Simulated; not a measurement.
Records of electronic-structure calculations.

## A hypothetical structure for K3Al

It takes space group Fm-3m (No. 225, cubic). Conventional cell: a = 9.062 Å, b = 9.062 Å, c = 9.062 Å, α = 90.00°, β = 90.00°, γ = 90.00°. K has 8 K at 3.92 Å nearest. Nearest to K lie 4 K at 3.92 Å and 4 Al at 3.92 Å. Nearest to Al lie 8 K at 3.92 Å. Farther neighbours are not listed.

```yaml
method: DFT, PBE, plane-wave PAW, files of the set soft_1, scalar-relativistic, no spin, cell and ions relaxed at zero pressure; PAW set soft_1 (and 1 further level or step)
program: unnamed code
settings_of_one_run: cutoff 420 eV, 5×5×5 k-mesh, Fermi-Dirac occupations, smearing width 0.05 eV, PAW set soft 1
cost: 2 runs, 2 s in all on 4 threads of AMD EPYC 9B45 (Zen 5), shared host (the runs of this entry)
notes: Bands cross the Fermi level, so it is a metal or semimetal at this level.
space_group_relaxed: Fm-3m
conventional_cell: a = 9.062, b = 9.062, c = 9.062 Å; α = 90.0°, β = 90.0°, γ = 90.0°
volume_per_atom: 46.51 Å³ (guess 49.66)
```

K3Al relaxes to Fm-3m with a = 9.062, b = 9.062 and c = 9.062 Å. The guessed volume was 7 % too large.

[Logs are printed without paths, hosts, clocks, repeated set-up lines and the standing remarks that a program may print on its own settings, such as how far it seeks lower states.]

[Hosts, paths, dates, database ids (printed as entryN), source tags and the programs' standing remarks are cut or masked in the printed files.]
